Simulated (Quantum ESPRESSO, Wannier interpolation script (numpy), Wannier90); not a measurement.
# 2H PtS2 monolayer: intrinsic spin Hall effect, part 2 of 3

How well does 2H PtS2 monolayer turn a charge current into a spin current?

Quantum ESPRESSO and Wannier90; PBE, plane waves, spinors with spin–orbit coupling; Wannier interpolation.

So far. Step 3 (Relaxation): Over 10 geometries the lattice constant goes from 3.400 to 3.482 Å and the thickness between the outer atoms from 2.89 to 2.77 Å; the total force ends at 0 eV/Å. Step 4 (Self-consistent run): The run, held to time reversal, converged; its Fermi energy lies at 0.23 eV on this program's zero.

## Step 8: Wannier90

Level of this step: PBE plane-wave DFT on spinors with spin-orbit coupling, PseudoDojo norm-conserving fully relativistic potentials; Wannier functions (Wannier90).

The subspace is chosen for smoothness across the zone with the frozen states kept; with no localisation steps the functions are the projections of the trial orbitals on that subspace.

File w.win:

```
num_wann = 28
num_bands = 94
exclude_bands = 1-8
dis_win_max = 20.52
dis_froz_max = 3.23
dis_num_iter = 100
dis_conv_tol = 1e-7
dis_mix_ratio = 0.8
num_iter = 0
conv_tol = 1e-6
conv_window = 4
num_print_cycles = 50
guiding_centres = true
spinors = true
spn_formatted = true
write_u_matrices = true
begin projections
f=-0.000000,-0.000000,0.500000:s;d
f=0.333333,0.666667,0.586017:s;p
f=0.333333,0.666667,0.413983:s;p
end projections
begin unit_cell_cart
ang
 3.48218835 0.00000000 0.00000000
 -1.74109417 3.01566357 0.00000000
 0.00000000 0.00000000 16.12000000
end unit_cell_cart
begin atoms_frac
Pt -0.00000000 -0.00000000 0.50000000
S 0.33333333 0.66666667 0.58601699
S 0.33333333 0.66666667 0.41398301
end atoms_frac
mp_grid = 5 5 1
begin kpoints
 0.0000000000 0.0000000000 0.0000000000
 0.0000000000 0.2000000000 0.0000000000
 0.0000000000 0.4000000000 0.0000000000
 ... (the rest of the uniform mesh)
end kpoints
```

On the command line:

```sh
$ OMP_NUM_THREADS=1 mpirun -n 4 wannier90.x w > wannier90.out
```

Output:

```text
[excerpt: banners, tables of k-points and intermediate centres left out]
                                    SYSTEM
                                    ------
                              Lattice Vectors (Ang)
                    a_1     3.482188   0.000000   0.000000
                    a_2    -1.741094   3.015664   0.000000
                    a_3     0.000000   0.000000  16.120000
                   Unit Cell Volume:     169.27787  (Ang^3)
                        Reciprocal-Space Vectors (Ang^-1)
                    b_1     1.804378   1.041758  -0.000000
                    b_2     0.000000   2.083517   0.000000
                    b_3     0.000000  -0.000000   0.389776
 *----------------------------------------------------------------------------*
 |   Site       Fractional Coordinate          Cartesian Coordinate (Ang)     |
 +----------------------------------------------------------------------------+
 | pt   1   0.00000   0.00000   0.50000   |    0.00000   0.00000   8.06000    |
 | s    1   0.33333   0.66667   0.58602   |   -0.00000   2.01044   9.44659    |
 | s    2   0.33333   0.66667   0.41398   |   -0.00000   2.01044   6.67341    |
 *----------------------------------------------------------------------------*
                                ------------
                                K-POINT GRID
                                ------------
             Grid size =  5 x  5 x  1      Total points =   25
 *---------------------------------- MAIN ------------------------------------*
 |  Number of Wannier Functions               :                28             |
 |  Number of Objective Wannier Functions     :                28             |
[... cut ...]
 | Iter  Delta Spread     RMS Gradient      Spread (Ang^2)  |<-- CONV
 +--------------------------------------------------------------------+<-- CONV
 Initial State
      0     0.379E+02     0.0000000000       37.8786262803  <-- CONV
 Final State
  WF centre and spread    1  ( -0.000019,  0.000011,  8.060000 )     2.08812919
  WF centre and spread    2  ( -0.000019,  0.000011,  8.060000 )     2.08812920
  WF centre and spread    3  (  0.000000, -0.000000,  8.060000 )     1.00305249
  WF centre and spread    4  (  0.000000, -0.000000,  8.060000 )     1.00305249
  WF centre and spread    5  ( -0.000000, -0.003212,  8.060000 )     0.98636701
  WF centre and spread    6  ( -0.000000, -0.003212,  8.060000 )     0.98636701
  WF centre and spread    7  (  0.000000,  0.003257,  8.060000 )     0.98636656
  WF centre and spread    8  (  0.000000,  0.003257,  8.060000 )     0.98636656
  WF centre and spread    9  (  0.000000, -0.049291,  8.060000 )     1.04043492
  WF centre and spread   10  (  0.000000, -0.049291,  8.060000 )     1.04043492
  WF centre and spread   11  (  0.000000,  0.049285,  8.060000 )     1.04043340
  WF centre and spread   12  (  0.000000,  0.049285,  8.060000 )     1.04043340
  WF centre and spread   13  ( -0.000016,  2.010452,  9.429378 )     1.03958928
  WF centre and spread   14  ( -0.000016,  2.010452,  9.429378 )     1.03958928
  WF centre and spread   15  ( -0.000001,  2.010443,  9.461224 )     1.60706880
  WF centre and spread   16  ( -0.000001,  2.010443,  9.461224 )     1.60706880
  WF centre and spread   17  (  0.000015,  2.025321,  9.380188 )     1.62530066
  WF centre and spread   18  (  0.000015,  2.025321,  9.380188 )     1.62530066
  WF centre and spread   19  ( -0.000001,  1.995165,  9.380189 )     1.62530602
  WF centre and spread   20  ( -0.000001,  1.995165,  9.380189 )     1.62530603
  WF centre and spread   21  ( -0.000016,  2.010452,  6.690622 )     1.03958928
  WF centre and spread   22  ( -0.000016,  2.010452,  6.690622 )     1.03958928
  WF centre and spread   23  ( -0.000001,  2.010443,  6.658776 )     1.60706880
  WF centre and spread   24  ( -0.000001,  2.010443,  6.658776 )     1.60706880
  WF centre and spread   25  (  0.000015,  2.025321,  6.739812 )     1.62530067
  WF centre and spread   26  (  0.000015,  2.025321,  6.739812 )     1.62530067
  WF centre and spread   27  ( -0.000001,  1.995165,  6.739811 )     1.62530603
  WF centre and spread   28  ( -0.000001,  1.995165,  6.739811 )     1.62530604
  Sum of centres and spreads ( -0.000050, 32.165622,225.680000 )    37.87862624
         Spreads (Ang^2)       Omega I      =    28.556175891
        ================       Omega D      =     0.025644680
                               Omega OD     =     9.296805709
    Final Spread (Ang^2)       Omega Total  =    37.878626280
 Writing checkpoint file w.chk... done
 *---------------------------------------------------------------------------*
 |                               PLOTTING                                    |
 *---------------------------------------------------------------------------*
 All done: wannier90 exiting
```

Numbers from this step:

```
gauge-invariant spread : 28.56 Å²
diagonal spread        : 0.02564 Å²
off-diagonal spread    : 9.297 Å²
total spread           : 37.88 Å²
```

## Step 9: Check of the interpolation

Before any sum the model is held against the path.

File w.win:

```
(the same file with)
geninterp = true
```

On the command line:

```sh
$ OMP_NUM_THREADS=1 postw90.x w > geninterp.out
```

Output:

```text
[excerpt: banners, tables of k-points and intermediate centres left out]
                                    SYSTEM
                                    ------
                              Lattice Vectors (Ang)
                    a_1     3.482188   0.000000   0.000000
                    a_2    -1.741094   3.015664   0.000000
                    a_3     0.000000   0.000000  16.120000
                   Unit Cell Volume:     169.27787  (Ang^3)
                        Reciprocal-Space Vectors (Ang^-1)
                    b_1     1.804378   1.041758  -0.000000
                    b_2     0.000000   2.083517   0.000000
                    b_3     0.000000  -0.000000   0.389776
 *----------------------------------------------------------------------------*
 |   Site       Fractional Coordinate          Cartesian Coordinate (Ang)     |
 +----------------------------------------------------------------------------+
 | pt   1   0.00000   0.00000   0.50000   |    0.00000   0.00000   8.06000    |
 | s    1   0.33333   0.66667   0.58602   |   -0.00000   2.01044   9.44659    |
 | s    2   0.33333   0.66667   0.41398   |   -0.00000   2.01044   6.67341    |
 *----------------------------------------------------------------------------*
 *-------------------------------- POSTW90 -----------------------------------*
 |  Number of Wannier Functions               :                28             |
 |  Number of electrons per state             :                 1             |
 |  Scissor shift applied to conduction bands :             0.000             |
 |  Number of valence bands                   :       not defined             |
 |  Fermi energy (eV)                         :             0.000             |
 |  Output verbosity (1=low, 5=high)          :                 1             |
[... cut ...]
 *----------------------------------------------------------------------------*
 *----------------------------------------------------------------------------*
 *------------------------Generic Band Interpolation--------------------------*
 |  Compute Properties at given k-points      :                 T             |
 |  Calculate band gradients                  :                 F             |
 |  Write data into a single file             :                 T             |
 *----------------------------------------------------------------------------*
 *---------------------------------- K-MESH ----------------------------------*
 +----------------------------------------------------------------------------+
 |                    Distance to Nearest-Neighbour Shells                    |
 |                    ------------------------------------                    |
 |          Shell             Distance (Ang^-1)          Multiplicity         |
 |          -----             -----------------          ------------         |
 +----------------------------------------------------------------------------+
 | The b-vectors are chosen automatically                                     |
 | The following shells are used:                       1,  2                 |
 +----------------------------------------------------------------------------+
 |                        Shell   # Nearest-Neighbours                        |
 |                        -----   --------------------                        |
 |                          1               2                                 |
 |                          2               6                                 |
 +----------------------------------------------------------------------------+
 | Completeness relation is fully satisfied [Eq. (B1), PRB 56, 12847 (1997)]  |
 +----------------------------------------------------------------------------+
 |                  b_k Vectors (Ang^-1) and Weights (Ang^2)                  |
 |                  ----------------------------------------                  |
 |            No.         b_k(x)      b_k(y)      b_k(z)        w_b           |
 |            ---        --------------------------------     --------        |
 +----------------------------------------------------------------------------+
 |                           b_k Directions (Ang^-1)                          |
 |                           -----------------------                          |
 |            No.           x           y           z                         |
 |            ---        --------------------------------                     |
 +----------------------------------------------------------------------------+
 Reading restart information from file w.chk :
 written on   at 01:32:54 ... done
 *---------------------------------------------------------------------------*
 |                      Generic Band Interpolation routines                  |
 *---------------------------------------------------------------------------*
 |                                All done.                                  |
 *---------------------------------------------------------------------------*
 *===========================================================================*
 *===========================================================================*
 All done: postw90 exiting
```

Wannier model against the run's bands. The electronic bands at the labelled points (eV, zero at the Fermi level; # counts the bands kept):

| point | #13 | #14 | #15 | #16 | #17 | #18 | #19 | #20 |
| --- | --- | --- | --- | --- | --- | --- | --- | --- |
| Γ | 0.17 | 0.17 | 0.23 | 0.23 | 0.62 | 0.62 | 0.76 | 0.76 |
| halfway | -0.82 | -0.82 | -0.31 | -0.31 | 0.05 | 0.05 | 0.91 | 0.91 |
| M | -2.11 | -2.11 | -1.53 | -1.53 | 0.99 | 0.99 | 1.34 | 1.34 |
| halfway | -2.64 | -2.44 | -1.36 | -0.66 | 0.73 | 0.78 | 1.20 | 1.32 |
| K | -3.00 | -2.91 | -1.19 | -0.37 | 0.56 | 0.89 | 1.01 | 1.23 |
| halfway | -1.19 | -1.17 | -0.69 | -0.39 | -0.14 | -0.02 | 1.01 | 1.22 |
| Γ | 0.17 | 0.17 | 0.23 | 0.23 | 0.62 | 0.62 | 0.76 | 0.76 |

The same for DFT:

| point | #13 | #14 | #15 | #16 | #17 | #18 | #19 | #20 |
| --- | --- | --- | --- | --- | --- | --- | --- | --- |
| Γ | 0.17 | 0.17 | 0.23 | 0.23 | 0.62 | 0.62 | 0.76 | 0.76 |
| M | -2.13 | -2.13 | -1.56 | -1.56 | 1.00 | 1.00 | 1.37 | 1.37 |
| K | -2.99 | -2.91 | -1.15 | -0.31 | 0.57 | 0.90 | 1.00 | 1.22 |
| Γ | 0.17 | 0.17 | 0.23 | 0.23 | 0.62 | 0.62 | 0.76 | 0.76 |

This step gave:

```yaml
miss_along_the_path_near_the_fermi_energy_r_m_s: 0.0138 eV
miss_along_the_path_near_the_fermi_energy_largest: 0.0569 eV
```

(Continued in part 3 of 3.)

[Logs and program files are shortened in this print: banners, set-up blocks, solver, clock and traceback lines can be left out without a mark of their own.]

[Logs are printed without paths, hosts, clocks, repeated set-up lines and the standing remarks that a program may print on its own settings, such as how far it seeks lower states.]

[Hosts, paths, dates, database ids (printed as entryN), source tags and the programs' standing remarks are cut or masked in the printed files.]

[Where a cell is said to come from a database of computed structures, the database is the Materials Project.]

[Lattice constants of own cells that a recipe calls measured were typed without a cited source.]

[This study's Quantum ESPRESSO runs used version 7.5.]
